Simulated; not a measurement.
# Magnetic state of MnCl2 monolayer from several starts

Does MnCl2 monolayer prefer parallel or opposed moments?

Main program and level: unnamed code; PBE with U = 4 eV on Mn d; plane-wave spin-polarised DFT, collinear, PAW, self-consistent single point; PAW set soft_1.

Most raw output is cut from this account.

### 1. The structure

The cell holds 3 atoms: 1 Mn and 2 Cl. Its edges and angles: a = 3.686 Å, b = 3.686 Å, c = 17.912 Å, α = 90.0°, β = 90.0°, γ = 120.0°. It derives from MnCl2. one layer cut from the bulk crystal, unrelaxed, 15 A of vacuum. Vacuum lies along c.

### 2. Run 1 (ferro +)

The first start has every moment pointing the same way.

The input, input.yaml:

```yaml
crystal:
  lattice:
    - [3.686, 0.0, 0.0]
    - [-1.843, 3.19217, 0.0]
    - [0.0, 0.0, 17.911667]
  atoms:
    - { symbol: Mn, position: [0.0, 0.0, 0.5], spin: 4.5 }
    - { symbol: Cl, position: [0.666667, 0.333333, 0.581278] }
    - { symbol: Cl, position: [0.333333, 0.666667, 0.418722] }
magnetization:
  spin_polarized: true
kpoints:
  mp_grid: { grid: [8, 8, 1] }
hamiltonian:
  xc: pbe
  hubbard:
    sites: [{ species: Mn, l: d, u_eff: 4.0 }]
    projectors: ortho-atomic
  pseudopotentials: { kind: paw, paw: { folder: soft_1 } }
scf:
  occupations: { method: fermi_dirac, width: 0.05 }
checkpoint:
  write: ground.run
  compress: false
  write_wavefunctions: false
  write_every: 100000
output:
  write_density: true
  write_potential: true
  elf: true
  volumetric_format: npy
```

Run with:

```
$ dft run input.yaml --threads 4 --pin off --max-ram 8192MiB --backend cpu --events-out ev --progress --plain --runs-dir out
```

Elapsed: 3.7 s, on 4 threads of Arm Neoverse V1, shared host; peak memory 0.5 GiB.

Site moment by atom:

```
atom  site moment (μB)
 Mn1              4.52
 Cl2              0.06
 Cl3              0.06
```

The run ends ferromagnetic, with moments up to 4.52 μB.

Spin density in the ca plane at fractional y = 0.000, with atoms of Mn within 0.2 Å of it.

Ten even steps from '0' (0.00 × 1e0 e/Å³) to '9' (7.64 × 1e0 e/Å³), each cell a mean:
```
00000000000000000000046100000000000000000000
00000000000000000000000000000000000000000000
00000000000000000000000000000000000000000000
00000000000000000000000000000000000000000000
00000000000000000000000000000000000000000000
00000000000000000000000000000000000000000000
00000000000000000000000000000000000000000000
00000000000000000000012000000000000000000000
00000000000000000000069200000000000000000000
```
Columns run along c (17.9 Å), rows up along a (3.7 Å). Atoms in or near the plane, at fractional coordinates: Mn at (0.50, 0.00).

Valence density in the ca plane at fractional y = 0.000, with atoms of Mn within 0.2 Å of it. It is the smooth field of the valence electrons, not physical close to the nuclei.

Ten steps, logarithmic in the rise over the least value, from '0' (0 e/Å³) to '9' (24 e/Å³), each cell a mean:
```
00000000000000000001489620000000000000000000
00000000000000000001244310000000000000000000
00000000000000000011111111100000000000000000
00000000000000000111100111110000000000000000
00000000000000000121100112110000000000000000
00000000000000000111100111100000000000000000
00000000000000000001122111000000000000000000
00000000000000000001367410000000000000000000
00000000000000000001499720000000000000000000
```
Columns run along c (17.9 Å), rows up along a (3.7 Å). Atoms in or near the plane, at fractional coordinates: Mn at (0.50, 0.00).

ELF in the ca plane at fractional y = 0.000, with atoms of Mn within 0.2 Å of it. It is the smooth field of the valence electrons, not physical close to the nuclei.

Ten even steps from '0' (0.00) to '9' (0.78), each cell a mean:
```
00000000000000000001478621000000000000000000
00000000000000001222244312210000000000000000
00000000000000024675211146753100000000000000
00000000000000147999511379985200000000000000
00000000000000147999621489986310000000000000
00000000000000136887411268874200000000000000
00000000000000012453122124431000000000000000
00000000000000000011266411100000000000000000
00000000000000000001489620000000000000000000
```
Columns run along c (17.9 Å), rows up along a (3.7 Å). Atoms in or near the plane, at fractional coordinates: Mn at (0.50, 0.00).

### 3. Order 2, typed as antiferro q=(0,1/2,0) +−

Wavevectors q are in fractions of the reciprocal vectors of the first cell as typed.

Now an order with opposed moments, at the same cutoff and smearing.

The shells start from the occupation matrices of the lowest run so far, in the hope that the orders share one orbital state.

This order needs a doubled cell of 6 atoms.

The input, input.yaml:

```yaml
crystal:
  lattice:
    - [3.686, 0.0, 0.0]
    - [-3.686, 6.38434, 0.0]
    - [0.0, 0.0, 17.911667]
  atoms:
    - { symbol: Mn, position: [0.0, 0.0, 0.5], spin: 4.5 }
    - { symbol: Mn, position: [0.0, 0.5, 0.5], spin: -4.5 }
    - { symbol: Cl, position: [0.666667, 0.1666665, 0.581278] }
    - { symbol: Cl, position: [0.666667, 0.6666665, 0.581278] }
    - { symbol: Cl, position: [0.333333, 0.3333335, 0.418722] }
    - { symbol: Cl, position: [0.333333, 0.8333335, 0.418722] }
magnetization:
  spin_polarized: true
kpoints:
  mp_grid: { grid: [8, 4, 1] }
hamiltonian:
  xc: pbe
  hubbard:
    occupation_matrices:
      a0_more:
        matrix:
          - [0.998, 0.0, 0.0, 0.0, 0.0]
          - [0.0, 0.9973, 0.0, 0.0, 0.0005]
          - [0.0, 0.0, 0.9973, 0.0005, 0.0]
          - [0.0, 0.0, 0.0005, 0.9977, 0.0]
          - [0.0, 0.0005, 0.0, 0.0, 0.9977]
      a0_less:
        matrix:
          - [0.0185, 0.0, 0.0, 0.0, 0.0]
          - [0.0, 0.0642, 0.0, 0.0, -0.0343]
          - [0.0, 0.0, 0.0642, -0.0343, 0.0]
          - [0.0, 0.0, -0.0343, 0.0457, 0.0]
          - [0.0, -0.0343, 0.0, 0.0, 0.0457]
    sites:
      - { site: 0, l: d, u_eff: 4.0, starting_ns: [{ spin: up, occupation_matrix: a0_more }, { spin: down, occupation_matrix: a0_less }] }
      - { site: 1, l: d, u_eff: 4.0, starting_ns: [{ spin: up, occupation_matrix: a0_less }, { spin: down, occupation_matrix: a0_more }] }
    projectors: ortho-atomic
  pseudopotentials: { kind: paw, paw: { folder: soft_1 } }
scf:
  occupations: { method: fermi_dirac, width: 0.05 }
  lower_state_search: "off"
checkpoint:
  write: ground.run
  compress: false
  write_wavefunctions: false
  write_every: 100000
```

Elapsed: 4.6 s, on 4 threads; peak memory 0.94 GiB; 18 s of CPU time.

Site moment by atom:

```
atom  site moment (μB)
 Mn1              4.52
 Mn2             -4.52
 Cl3              0.02
 Cl4             -0.02
 Cl5             -0.02
 Cl6              0.02
```

The run ends antiferromagnetic, with moments up to 4.52 μB, 0.877 meV an atom below the first run in free energy.

### 4. Run 3 (ferro +)

A self-consistent run from these starting moments shows which magnetic state they lead to.

The same order again, its shells started from the orbital state of the lowest run.

The input, input.yaml:

```yaml
crystal:
  lattice:
    - [3.686, 0.0, 0.0]
    - [-1.843, 3.19217, 0.0]
    - [0.0, 0.0, 17.911667]
  atoms:
    - { symbol: Mn, position: [0.0, 0.0, 0.5], spin: 4.5 }
    - { symbol: Cl, position: [0.666667, 0.333333, 0.581278] }
    - { symbol: Cl, position: [0.333333, 0.666667, 0.418722] }
magnetization:
  spin_polarized: true
kpoints:
  mp_grid: { grid: [8, 8, 1] }
hamiltonian:
  xc: pbe
  hubbard:
    occupation_matrices:
      a0_more:
        matrix:
          - [0.998, 0.0, -0.0001, 0.0, 0.0]
          - [0.0, 0.9969, 0.0, 0.0, 0.0004]
          - [-0.0001, 0.0, 0.9971, 0.0005, 0.0]
          - [0.0, 0.0, 0.0005, 0.9977, 0.0]
          - [0.0, 0.0004, 0.0, 0.0, 0.9978]
      a0_less:
        matrix:
          - [0.019, 0.0, 0.0004, -0.0001, 0.0]
          - [0.0, 0.066, 0.0, 0.0, -0.0341]
          - [0.0004, 0.0, 0.0644, -0.0339, 0.0]
          - [-0.0001, 0.0, -0.0339, 0.0453, 0.0]
          - [0.0, -0.0341, 0.0, 0.0, 0.0452]
    sites:
      - { site: 0, l: d, u_eff: 4.0, starting_ns: [{ spin: up, occupation_matrix: a0_more }, { spin: down, occupation_matrix: a0_less }] }
    projectors: ortho-atomic
  pseudopotentials: { kind: paw, paw: { folder: soft_1 } }
scf:
  occupations: { method: fermi_dirac, width: 0.05 }
  lower_state_search: "off"
checkpoint:
  write: ground.run
  compress: false
  write_wavefunctions: false
  write_every: 100000
```

Elapsed: 3.6 s, on 4 threads; peak memory 0.54 GiB.

Site moment by atom:

```
atom  site moment (μB)
 Mn1              4.52
 Cl2              0.06
 Cl3              0.06
```

The run ends ferromagnetic, with moments up to 4.52 μB.

It ends on the same state as the earlier run of this order.

### 5. Ranking

Lowest of the starts tried; no proof of the ground state. Ranking, by row:

```
             typed order        final state  order kept  energy over the lowest (meV an atom)  energy (meV a magnetic atom)  largest moment (μB)  net moment (μB a cell)  atoms
antiferro q=(0,1/2,0) +-  antiferromagnetic         yes                                     0                             0                4.516                       0      6
                 ferro +      ferromagnetic         yes                                 0.877                         2.631                4.522                       5      3
```

### 6. Summary of results

- lowest state found: antiferromagnetic (typed antiferro q=(0,1/2,0) +−)
- largest site moment in that state: 4.52 μB
- net moment a cell in that state: 0 μB
- next state: ferromagnetic, 2.63 meV a magnetic atom higher

Of the runs that finished, the antiferromagnetic state from the start «antiferro q=(0,1/2,0) +−» lies lowest, with moments up to 4.52 μB, 2.6 meV a magnetic atom below the next, a ferromagnetic state. The moments on Mn change by no more than 1 % between the orders, so they keep their size. A coupling run on the lowest state with moments reads a negative rotation (-0.97 meV a cell at q = (0.38, -0.38, 0.00) of its cell, a point of a coarse mesh), so another order, collinear or not, may lie lower; for orders in the ranking the self-consistent energies outweigh this reading.

Caveats: Only 2 distinct end states were reached, which is no proof of the ground state: further patterns and wavevectors are not in the ranking. The program's own search for lower states was off in the run that this rests on.

[Logs and program files are shortened in this print: banners, set-up blocks, solver, clock and traceback lines can be left out without a mark of their own.]

[Logs are printed without paths, hosts, clocks, repeated set-up lines and the standing remarks that a program may print on its own settings, such as how far it seeks lower states.]

[Hosts, paths, dates, database ids (printed as entryN), source tags and the programs' standing remarks are cut or masked in the printed files.]

[Where a cell is said to come from a database of computed structures, the database is the Materials Project.]
